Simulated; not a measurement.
# Calculated records

### linear Cr chain under tension and compression

The cell holds 1 atom: 1 Cr. Its edges and angles: a = 7.500 Å, b = 7.500 Å, c = 2.682 Å, α = 90.0°, β = 90.0°, γ = 90.0°. Vacuum lies along a and b. The structure's axis is c.

- method: DFT LDA, plane waves, PAW; relaxation of a chain's period (and 1 further level or step)
- program: unnamed code
- settings of one run: cutoff 420 eV, 1×1×31 k-mesh, Fermi-Dirac occupations, smearing width 0.05 eV, collinear spin, starting moments 5 μB
- cost: 11 runs, 3 min in all on 4 threads of Arm Neoverse V1, shared host (the runs of this entry)
- notes: The run is spin-polarised, with a total moment of 5.05 μB a cell (absolute 5.05). Values taken over the cell’s volume include its vacuum. No search over magnetic orders was made; another may lie lower. For the perfect chain only parallel moments were started; its antiparallel and spiral orders were not tested. The lead’s cell of one atom keeps the chain straight and evenly spaced; a zigzag or dimerised form may lie lower.
- relaxed cell length: 2.682 Å
- conductance at period × 0.88: 2.01 G₀
- conductance at period × 1.0: 1.98 G₀
- conductance at period × 1.13: 1.71 G₀
- conductance at period × 1.3: 1.09 G₀
- absolute moment at period × 0.88: 4.98 μB
- absolute moment at period × 1.0: 5.03 μB
- absolute moment at period × 1.3: 5.31 μB

The moment is 4.98 μB at the shortest period and 5.31 μB at the longest, as longer bonds narrow the bands. The conductance goes from 2.01 G₀ at the shortest period to 1.09 G₀ at the longest, while the magnetic state changes too.

[Hosts, paths, dates, database ids (printed as entryN), source tags and the programs' standing remarks are cut or masked in the printed files.]
